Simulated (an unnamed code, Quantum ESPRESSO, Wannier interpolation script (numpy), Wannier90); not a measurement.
## Spin Hall response of honeycomb InSb sheet capped with Cl on both sides

Wanted: a Wannier model of honeycomb InSb sheet capped with Cl on both sides with spin–orbit coupling and its spin Hall conductivity.

Main program and level: unnamed code; PBE, plane waves, spinors with spin–orbit coupling; Wannier interpolation.

## 1. The starting structure

The cell holds 4 atoms: 1 In, 1 Sb and 2 Cl. Cell: a = 4.993 Å, b = 4.993 Å, c = 18.450 Å, α = 90.0°, β = 90.0°, γ = 120.0°. own sheet built from covalent radii, 13 A of vacuum; start for a relaxation. Vacuum lies along c.

 

## 2. Coarse relaxation

The built sheet is only a guess, so atoms and in-plane cell are relaxed first, cheaply: no spin–orbit coupling and a coarse mesh. The height of the cell is held.

Contents of input.yaml:

```yaml
crystal:
  lattice:
    - [4.99256, 0.0, 0.0]
    - [-2.49628, 4.323683, 0.0]
    - [0.0, 0.0, 18.45]
  atoms:
    - { symbol: In, position: [0.33333333, 0.66666667, 0.51585366] }
    - { symbol: Sb, position: [0.66666667, 0.33333333, 0.48333333] }
    - { symbol: Cl, position: [0.33333333, 0.66666667, 0.64810298] }
    - { symbol: Cl, position: [0.66666667, 0.33333333, 0.35271003] }
kpoints:
  mp_grid: { grid: [4, 4, 1] }
scf:
  occupations: { method: fermi_dirac, width: 0.05 }
  max_iter: 100
  lower_state_search: "off"
hamiltonian:
  xc: pbe
  pseudopotentials: { kind: paw, paw: { folder: soft_1 } }
relax:
  adjacent_minimum: "off"
  f_tol: 0.05
  max_steps: 40
  cell: { fix: [c, alpha, beta] }
```

Run with:

```bash
$ dft run input.yaml --threads 4 --pin off --max-ram 10240MiB --backend cpu --events-out ev --progress --plain --runs-dir out
```

Numbers of over 12 decimals in the logs are rounded to 6 here.

Output:

```text
Engine: dft, aarch64-unknown-linux-gnu
Pseudopotentials: kind: paw
Pseudopotential: In, paw, valence charge 13, recommended cutoff 420 eV (normal), soft_1/In.paw
Pseudopotential: Sb, paw, valence charge 15, recommended cutoff 420 eV (normal), soft_1/Sb.paw
Pseudopotential: Cl, paw, valence charge 7, recommended cutoff 420 eV (normal), soft_1/Cl.paw
Functional definition: PBE
[...]
cell:  # Å, volume = 381.9164 Å³
    - [4.889007, 0.0, 0]
    - [-2.444503, 4.234004, 0]
    - [0, 0, 18.45]
  atoms:
    - { symbol: In, position: [0.333333, 0.666667, 0.519736] }
    - { symbol: Sb, position: [0.666667, 0.333333, 0.480281] }
    - { symbol: Cl, position: [0.333333, 0.666667, 0.648173] }
    - { symbol: Cl, position: [0.666667, 0.333333, 0.351810] }
[key lines of the parts left out:]
SCF converged after 6 iterations
Free energy (F): -14243.615060 eV
Fermi energy:    -2.937355 eV
P = ⅓ Tr σ = -0.0077 GPa (-0.077 kbar)
```

Elapsed: 6.9 s, on 4 threads of Arm Neoverse V2, shared host; peak memory 0.59 GiB; 22 s of CPU time.

Step by step:

```tsv
step	energy less that of the first step (eV)	largest force component (eV/Å)	pressure (GPa)	volume (Å³)
1	0.0000	0.6562	-0.40	398.27
2	-0.0139	0.3512	-0.21	393.14
3	-0.0352	0.1076	0.01	392.14
4	-0.0388	0.0353	-0.08	389.46
5	-0.0407	0.0268	-0.06	385.34
6	-0.0414	0.0075	-0.01	381.92
7*	-0.0410	0.0074	-0.01	381.92
```

Relaxation steps marked * repeat the geometry before them on a plane-wave basis chosen anew for their cell, so energy and pressure can jump there.

The run keeps the 6 symmetry operations that it works with, so distortions that break them were not tested.

```tsv
cell as run	before	after	change
a (Å)	4.993	4.889	-2.1 %
b (Å)	4.993	4.889	-2.1 %
```

The atoms that moved most (Å, along periodic axes as changes of fractional coordinates times the final cell, across vacuum about the mean position):

```tsv
atom	dx	dy	dz	length
In1	0.000	0.000	0.072	0.072
Sb2	0.000	0.000	-0.056	0.056
Cl4	0.000	0.000	-0.017	0.017
```

## 3. Relaxation

A finer mesh and a tighter force limit carry the relaxation on; a new start also renews the basis for the changed cell.

input.yaml, the sections that differ from step 2:

```yaml
crystal:
  lattice:
    - [4.8890066943, 0.0, 0.0]
    - [-2.4445033472, 4.2340039966, 0.0]
    - [0.0, 0.0, 18.45]
  atoms:
    - { symbol: In, position: [0.3333333333, 0.6666666667, 0.5197360295] }
    - { symbol: Sb, position: [0.6666666667, 0.3333333333, 0.4802809533] }
    - { symbol: Cl, position: [0.3333333333, 0.6666666667, 0.648173354] }
    - { symbol: Cl, position: [0.6666666667, 0.3333333333, 0.3518096632] }
kpoints:
  mp_grid: { grid: [6, 6, 1] }
relax:
  adjacent_minimum: "off"
  f_tol: 0.01
  max_steps: 60
  cell: { fix: [c, alpha, beta] }
# scf, hamiltonian: as in step 2
```

Output:

```text
[...]
Crystal: 4 atoms, lattice volume = 381.916 Å³
Basis set: ecut = 420 eV, 7459 PW (Γ), exchange–correlation on 72×72×250 points (8 copies of the dense FFT grid, shifted against one another)
Bands: 26, of which v1, the nominal top of the filled ones, is band 21 counted from 1 (20 counted from 0)
Symmetry: 6 space group operations
[...]
k-points: 7 of 36 (time reversal used)
[...]
--- Relaxed structure (4 steps of the walk, 4 accepted, 1 SCFs on fresh bases) ---
[...]
cell:  # Å, volume = 379.7693 Å³
    - [4.875245, 2.8786400423856268e-11, 0]
    - [-2.437622, 4.222086, 0]
    - [0, 0, 18.45]
  atoms:
    - { symbol: In, position: [0.333333, 0.666667, 0.519983] }
    - { symbol: Sb, position: [0.666667, 0.333333, 0.480034] }
    - { symbol: Cl, position: [0.333333, 0.666667, 0.648339] }
    - { symbol: Cl, position: [0.666667, 0.333333, 0.351643] }
[key lines of the parts left out:]
SCF converged after 6 iterations
Free energy (F): -14243.673137 eV
Fermi energy:    -2.907200 eV
P = ⅓ Tr σ = -0.0008 GPa (-0.008 kbar)
```

The job ended after 6.5 s (4 threads; peak memory 0.63 GiB; 24 s of CPU time).

Relaxation path:

```tsv
step	energy less that of the first step (eV)	largest force component (eV/Å)	pressure (GPa)	volume (Å³)
1	0.0000	0.0174	-0.03	381.92
2	-0.0001	0.0194	-0.03	380.68
3	-0.0003	0.0108	0.00	379.92
4	-0.0003	0.0011	0.00	379.77
5*	-0.0003	0.0012	0.00	379.77
```

Relaxation steps marked * repeat the geometry before them on a plane-wave basis chosen anew for their cell, so energy and pressure can jump there.

The run keeps the 6 symmetry operations that it works with, so distortions that break them were not tested.

```tsv
cell as run	before	after	change
a (Å)	4.889	4.875	-0.3 %
b (Å)	4.889	4.875	-0.3 %
```

## 4. SCF on spinors

A spin Hall current needs spin–orbit coupling here, so the states are spinors from the start. The run fixes the density and the energy scale for the windows of the Wannier step. A path through the zone is solved too, as a test for the model.

Contents of input.yaml:

```yaml
crystal:
  lattice:
    - [4.8752447035, 0.0, 0.0]
    - [-2.4376223518, 4.2220857629, 0.0]
    - [0.0, 0.0, 18.45]
  atoms:
    - { symbol: In, position: [0.3333333333, 0.6666666667, 0.5199833054] }
    - { symbol: Sb, position: [0.6666666667, 0.3333333333, 0.4800340773] }
    - { symbol: Cl, position: [0.3333333333, 0.6666666667, 0.6483394899] }
    - { symbol: Cl, position: [0.6666666667, 0.3333333333, 0.3516431274] }
kpoints:
  mp_grid: { grid: [5, 5, 1] }
  band_path:
    path:
      - [0.0, 0.0, 0.0]
      - [0.5, 0.0, 0.0]
      - [0.3333333333, 0.3333333333, 0.0]
      - [0.0, 0.0, 0.0]
    npoints: 15
scf:
  occupations: { method: fermi_dirac, width: 0.05 }
  n_extra_bands: 12
  max_iter: 120
  lower_state_search: "off"
hamiltonian:
  xc: pbe
  pseudopotentials: { kind: paw_fr, paw: { folder: soft_1 } }
magnetization:
  noncollinear: true
  spin_orbit: true
output:
  write_bands: true
  eigenvalues: true
checkpoint:
  write: ck
```

Output:

```text
[...]
non-collinear run that drives no moment, with spin-orbit: no starting moment large enough to seed its density (crystal.atoms[].spin), no starting occupations that ask for one, no magnetisation constraint and no magnetic field, so the semilocal B_xc is pinned to zero
Crystal: 4 atoms, lattice volume = 379.769 Å³
Basis set: ecut = 420 eV, 7387 PW (Γ)
Bands: 54, of which v1, the nominal top of the filled ones, is band 42 counted from 1 (41 counted from 0)
Symmetry: 6 space group operations + 6 with time reversal
[...]
k-points: 5 of 25 (time reversal used)
Projection manifold: j_resolved (fully-relativistic pseudo-atomic orbitals)
[...]
SCF iter   1: F=—  HF=-14248.772860 eV  |F-HF|=—  |Δ(HF+E_count)|=         —  Δρ=1.75e-2  dr2=2.72e0  dr2_m=0.00e0 (ungated)  ethr=3.10e-3  |M|=0.00e0 ∫|m|=0.00e0 μB  |m|>n=0.0e0 m-floor=0.0e0 τ_xc=0.0e0  β_m=1.00  ⟨swp⟩=11.0  Hψ=1650  notcnv=0  defer=3
[...]
spin=Noncollinear: LDOS preconditioning applied to the charge; magnetization (m_x, m_y, m_z) channels mix plain (no charge-response kernel on spin).
SCF iter   2: F=—  HF=-14248.664539 eV  |F-HF|=—  |Δ(HF+E_count)|=   1.08e-1  Δρ=1.80e-2  dr2=3.00e0  dr2_m=0.00e0 (ungated)  ethr=3.10e-3  |M|=0.00e0 ∫|m|=0.00e0 μB  |m|>n=0.0e0 m-floor=0.0e0 τ_xc=0.0e0  β_m=0.77  ⟨swp⟩=4.2  Hψ=598  notcnv=0  defer=32
[...]
SCF iter   9: F=-14248.009438 eV  HF=-14248.009438 eV  |F-HF|=2.48e-8  |Δ(HF+E_count)|=   1.51e-7  Δρ=1.80e-6  dr2=1.34e-8  dr2_m=0.00e0 (ungated)  ethr=2.38e-10  |M|=0.00e0 ∫|m|=0.00e0 μB  |m|>n=0.0e0 m-floor=0.0e0 τ_xc=0.0e0  ⟨swp⟩=15.0  Hψ=1370  notcnv=0
SCF 1 converged in 9 iterations: F = -14248.009438 eV  dr2 = 1.34e-8
[...]
NSCF: frozen V_eff on 46 k-points
SCF converged after 9 iterations
Magnetization: |M| = 0.0000 μB,  M = (+0.0000, +0.0000, +0.0000) μB
Absolute magnetization: 0.0000 μB (∫|m|)
  site 0: m = (+0.0000, +0.0000, +0.0000) μB, |m| = 0.0000 μB  (R = 0.98 Å)
  site 1: m = (+0.0000, +0.0000, +0.0000) μB, |m| = 0.0000 μB  (R = 0.98 Å)
  site 2: m = (+0.0000, +0.0000, +0.0000) μB, |m| = 0.0000 μB  (R = 0.98 Å)
  site 3: m = (+0.0000, +0.0000, +0.0000) μB, |m| = 0.0000 μB  (R = 0.98 Å)
Free energy (F): -14248.009438 eV
[...]
Internal energy: -14248.003867 eV  (E = F + TS)
E sigma→0 (E₀):  -14248.006653 eV
Entropy (-TS):   -0.005571 eV (-1.393 meV/atom)
Fermi energy:    -2.825424 eV
[...]
--- Band table (eV; the first three rows and the last of 5) ---
  k-point 0: bands = [... 38 lower, -3.2286, -3.2286, -2.8295, -2.8295, -2.8215, -2.8215, -1.0606, -1.0606, ... 8 higher]
  k-point 1: bands = [... 38 lower, -4.1918, -4.1852, -3.2966, -3.2943, -1.3887, -1.3416, -0.8503, -0.8464, ... 8 higher]
  k-point 2: bands = [... 38 lower, -4.5163, -4.5104, -3.5828, -3.5822, -1.2692, -1.2545, -0.4549, -0.4467, ... 8 higher]
  k-point 4: bands = [... 38 lower, -4.5616, -4.4921, -3.9831, -3.9305, -0.4603, -0.3297, -0.0255, 0.1330, ... 8 higher]
```

Elapsed: 34 s, on 4 threads; peak memory 1.7 GiB.

In the SCF lines HF is the Harris–Foulkes energy and dr2 the Hartree energy of the density residual, in eV; the loop may stop once dr2 is under the threshold and the program's other checks hold. Hψ counts applications of the Hamiltonian.

Read from the output:

| Item | Value |
| --- | --- |
| Fermi energy | -2.825 eV |

The run, held to time reversal, converged; its Fermi energy lies at -2.83 eV on this program's zero.

## 5. Topological invariants

The run restarts from the converged density, follows the filled states over planes of the zone, and reads parities where the symmetry of the state allows it.

input.yaml: that of step 4 with these lines changed.

```diff
@@ -12,9 +12,2 @@
   mp_grid: { grid: [5, 5, 1] }
-  band_path:
-    path:
-      - [0.0, 0.0, 0.0]
-      - [0.5, 0.0, 0.0]
-      - [0.3333333333, 0.3333333333, 0.0]
-      - [0.0, 0.0, 0.0]
-    npoints: 15
 scf:
@@ -30,6 +23,5 @@
   spin_orbit: true
+checkpoint:
+  read: ck
 output:
-  write_bands: true
-  eigenvalues: true
-checkpoint:
-  write: ck
+  topological_invariants: true
```

Output:

```text
[...]
Crystal: 4 atoms, lattice volume = 379.769 Å³
Basis set: ecut = 420 eV, 7387 PW (Γ)
Bands: 54, of which v1, the nominal top of the filled ones, is band 42 counted from 1 (41 counted from 0)
[... 1 set-up line left out ...]
[...]
k-points: 5 of 25 (time reversal used)
[...]
--- Topological invariants of the lowest 42 bands, as many as the electrons (of this functional, at the state reached) ---
  two sampled axes: the sheet's index is ν = 0
  bands 42 and 43 are separated throughout the plane, as estimated from the states at the SCF's k-points
  smallest direct gap kept (no minimum is searched for): 0.0081 eV, known to 2.3e-4 eV, at k = (0.0000, 0.0000, 0.0000) in reciprocal vectors
  plane       ν
  k3 = 0      0
[key lines of the parts left out:]
Converged-ψ floor refinement (derivative, response, wavefunction or occupation consumer): ⟨swp⟩=7.8  Hψ=2025  notcnv=0
SCF converged after 3 iterations
Magnetization: |M| = 0.0000 μB,  M = (+0.0000, +0.0000, +0.0000) μB
Free energy (F): -14248.009438 eV
Fermi energy:    -2.825395 eV
```

Wall time 27 s (4 threads); peak memory 1.8 GiB.

Planes of the zone:

```tsv
normal	place	result
b3	centre	ν = 0
```

The Z₂ index is 0: no edge states are protected by time reversal.

## 6. Overlaps and projections

Hall sums need up to millions of k-points, far too many to solve directly. Wannier functions carry the Hamiltonian from a coarse mesh to any point. States in the frozen window are kept exactly on the mesh, and the wide outer window gives the s and p orbitals states to project on.

Trial orbitals: In 5s, In 5p, In 4d, Sb 5s, Sb 5p, Sb 4d, Cl 3s and Cl 3p (52 spinor functions). The windows are counted from the Fermi energy of the run before: outer to 11.5 eV above it, frozen to 3.0 eV.

input.yaml: that of step 5 with these lines changed.

```diff
@@ -26,2 +26,14 @@
 output:
-  topological_invariants: true
+  wannier:
+    kmesh: [3, 3, 1]
+    projections:
+      - { species: In, l: s, shell: 5 }
+      - { species: In, l: p, shell: 5 }
+      - { species: In, l: d, shell: 4 }
+      - { species: Sb, l: s, shell: 5 }
+      - { species: Sb, l: p, shell: 5 }
+      - { species: Sb, l: d, shell: 4 }
+      - { species: Cl, l: s, shell: 3 }
+      - { species: Cl, l: p, shell: 3 }
+    seedname: w
+    disentanglement: { window: [-33.55, 8.69], frozen_window: [-33.55, 0.17] }
```

Output:

```text
[...]
Crystal: 4 atoms, lattice volume = 379.769 Å³
Basis set: ecut = 420 eV, 7387 PW (Γ)
Bands: 54, of which v1, the nominal top of the filled ones, is band 42 counted from 1 (41 counted from 0)
[... 1 set-up line left out ...]
[...]
k-points: 5 of 25 (time reversal used)
Projection manifold: j_resolved (fully-relativistic pseudo-atomic orbitals)
[...]
SCF iter   3: F=-14248.009438 eV  HF=-14248.009438 eV  |F-HF|=2.91e-11  |Δ(HF+E_count)|=   1.58e-8  Δρ=8.43e-7  dr2=2.58e-9  dr2_m=0.00e0 (ungated)  ethr=4.99e-11  |M|=0.00e0 ∫|m|=0.00e0 μB  |m|>n=0.0e0 m-floor=0.0e0 τ_xc=0.0e0  ⟨swp⟩=1.4  Hψ=798  notcnv=0
SCF 1 converged in 3 iterations: F = -14248.009438 eV  dr2 = 2.58e-9
[...]
the Wannier pass solved 5 of the 9 points of its mesh, and has the states at the others by symmetry: states obtained by the crystal's operations at points that were solved too leave a residual of 1.91e-13 eV (read by the count's bands and the next), within 6.67e-6 eV
[...]
SCF converged after 3 iterations
Magnetization: |M| = 0.0000 μB,  M = (+0.0000, +0.0000, +0.0000) μB
Absolute magnetization: 0.0000 μB (∫|m|)
  site 0: m = (+0.0000, +0.0000, +0.0000) μB, |m| = 0.0000 μB  (R = 0.98 Å)
  site 1: m = (+0.0000, +0.0000, +0.0000) μB, |m| = 0.0000 μB  (R = 0.98 Å)
  site 2: m = (+0.0000, +0.0000, +0.0000) μB, |m| = 0.0000 μB  (R = 0.98 Å)
  site 3: m = (+0.0000, +0.0000, +0.0000) μB, |m| = 0.0000 μB  (R = 0.98 Å)
Free energy (F): -14248.009438 eV
[...]
Internal energy: -14248.003867 eV  (E = F + TS)
E sigma→0 (E₀):  -14248.006653 eV
Entropy (-TS):   -0.005571 eV (-1.393 meV/atom)
Fermi energy:    -2.825395 eV
[...]
--- Band table (eV; the first three rows and the last of 5) ---
  k-point 0: bands = [... 38 lower, -3.2285, -3.2285, -2.8295, -2.8295, -2.8214, -2.8214, -1.0606, -1.0606, ... 8 higher]
  k-point 1: bands = [... 38 lower, -4.1918, -4.1852, -3.2965, -3.2943, -1.3887, -1.3416, -0.8503, -0.8464, ... 8 higher]
  k-point 2: bands = [... 38 lower, -4.5163, -4.5104, -3.5828, -3.5821, -1.2692, -1.2545, -0.4549, -0.4467, ... 8 higher]
  k-point 4: bands = [... 38 lower, -4.5616, -4.4920, -3.9830, -3.9305, -0.4603, -0.3297, -0.0255, 0.1330, ... 8 higher]
```

It took 32 s on 4 threads; peak memory 1.8 GiB.

The run wrote the overlaps, projections and energies for the next step.

## 7. Berry-phase sums

Now the model is summed over the zone. Several meshes show the convergence; the finer ones use the symmetry of the state to skip equivalent points.

A script picks the subspace from the projections, lowers the spread by a short descent, and takes spin and orbital operators from the orthonormalised projections. Pairs of states closer than 0.02 eV are damped in the spin and orbital sums (the key broadening serves the optics alone). Meshes are rounded to multiples of the Wannier mesh, and the results are averaged over the point group, which imposes its zeros and equalities. The tops of the windows are set anew from the energies on the Wannier mesh. The cell holds 18.4 Å along the normal, vacuum included. Logs give S/cm of that cell; tables and results give the sheet's conductance, and components with a current or field along the normal have no meaning.

Contents of berry.in:

```
seed = w
model = projections
fermi_energy = -2.82542
temperature = 100
threads = 4
electrons = 42
meshes = 39 39 1  84 84 1  123 123 1
reduce_mesh = true
outer_window = -33.55 8.39
frozen_window = -33.55 0.17
subspace_iterations = 15
spread_steps = 150
start = atomic
broadening = 0.1
plane = -0.5 -0.5 -0.0  1 0 0  0 1 0
plane_points = 61
node_window = 0.2
node_mesh = 10
bands_file = bands.tsv
path = 0 0 0  0.5 0 -0  0.33333333 0.33333333 0  0 0 0
check_window = 1.5
```

Run with:

```bash
$ python berry.py berry.in
```

Output:

```text
Wannier interpolation of Berry-phase quantities

 bands 90, functions 52, k-points 9 (3 3 1), neighbours 8
 states in the outer window: 80 to 89; frozen: 44 to 46
 subspace: Omega_I = 45.4361 A^2 after 15 iterations; least singular value of the projections 4.14e-01; spread descent 150 steps; share on the trial orbitals 0.9913
 total spread 54.1356 A^2
   n      centre (A)                     spread (A^2)
   1    0.7773    3.2685    9.8325     2.0501
   2    0.7736    3.2655    9.8303     2.0732
   3    0.0006    2.8155    8.6791     2.1534
   4    0.0055    2.8157    8.6796     2.1572
   5   -0.7792    3.2595    9.8268     2.0701
   6   -0.7822    3.2635    9.8290     2.0398
[...]
sums are averaged over 12 operations of the point group (6 with time reversal)
 Fermi level of the model for 42 electrons at 100 K: -2.8254 eV (-0 meV from the typed one)

 bands on the path within 1.5 eV of the Fermi level: miss against the run's own, r.m.s. 70.1 meV, largest 224 meV (300 levels)
 model ready after 6 s

 anomalous Hall conductivity at the Fermi level (S/cm)
   mesh            T = 0: yz          zx          xy    |  T: yz          zx          xy       seconds   points summed
   39   39    1          0.0         0.0         0.0  |         0.0         0.0         0.0       2.4      1521
   84   84    1          0.0         0.0         0.0  |         0.0         0.0         0.0       1.1       720
  123  123    1          0.0         0.0         0.0  |         0.0         0.0         0.0       2.3      1449
 mesh 39 39 1: spin Hall z:xy x:yz y:zx      91.9       0.3       0.8; orbital    -315.3     -50.5    -207.0; Nernst   0.000   0.000   0.000
 mesh 84 84 1: spin Hall z:xy x:yz y:zx     -69.4       0.3      -0.3; orbital    -485.3     -50.5    -298.6; Nernst   0.000   0.000   0.000
 mesh 123 123 1: spin Hall z:xy x:yz y:zx      16.8       0.3       0.3; orbital    -401.7     -50.6    -252.9; Nernst   0.000   0.000   0.000
 largest part removed by the averaging on the shifted mesh 39 39 1 (noise of model and mesh): ahc 0, shc 0, ohc 22

 at the Fermi level, T = 100 K: states below 42.000, density of states 0.008 /eV a cell
[...]
plasma energies xx yy zz (eV):    0.028    0.028    0.000
[...]
spin Hall conductivity ((hbar/e) S/cm); rows current, columns field
   x        -0.8        0.0        0.0
             0.0        0.8        0.3
             0.0       -0.3        0.0
   y         0.0        0.8       -0.3
             0.8        0.0        0.0
             0.3        0.0        0.0
   z         0.0       16.8        0.0
           -16.8        0.0        0.0
             0.0        0.0        0.0
 orbital (atom-centred) Hall conductivity ((hbar/e) S/cm); rows current, columns field
   x        55.9        0.0        0.0
             0.0      -55.9      -50.6
             0.0      252.9        0.0
   y         0.0      -55.9       50.6
           -55.9        0.0        0.0
          -252.9        0.0        0.0
   z         0.0     -401.7        0.0
           401.7        0.0        0.0
             0.0        0.0        0.0
[...]
curvature map on 61 x 61 points: largest |Omega| x y z (A^2)        1.4        1.4       58.8

 touching points of neighbouring bands within 0.2 eV: 0 found (0 s; the search isn't exhaustive)
    k (fractional)              lower band  E-EF (eV)  Chern number

 done after 18 s
```

The job ended after 18 s (4 threads; peak memory 0.21 GiB).

The model misses the run's bands near the Fermi energy by more than 50 meV r.m.s. or 400 meV, so its sums are not taken as properties.

Read from the output:

* least singular value of the projections: 0.4138
* miss along the path near the Fermi energy, r.m.s.: 0.07011 eV
* miss along the path near the Fermi energy, largest: 0.2244 eV

## 8. Outcome

* Hall conductivities: none obtained

In words: No Hall value is taken from this chain: the model missed its limits, as told above.

[Logs and program files are shortened in this print: banners, set-up blocks, solver, clock and traceback lines can be left out without a mark of their own.]

[Logs are printed without paths, hosts, clocks, repeated set-up lines and the standing remarks that a program may print on its own settings, such as how far it seeks lower states.]

[Hosts, paths, dates, database ids (printed as entryN), source tags and the programs' standing remarks are cut or masked in the printed files.]

[Where a cell is said to come from a database of computed structures, the database is the Materials Project.]

[Lattice constants of own cells that a recipe calls measured were typed without a cited source.]

[This study's Quantum ESPRESSO runs used version 7.5.]
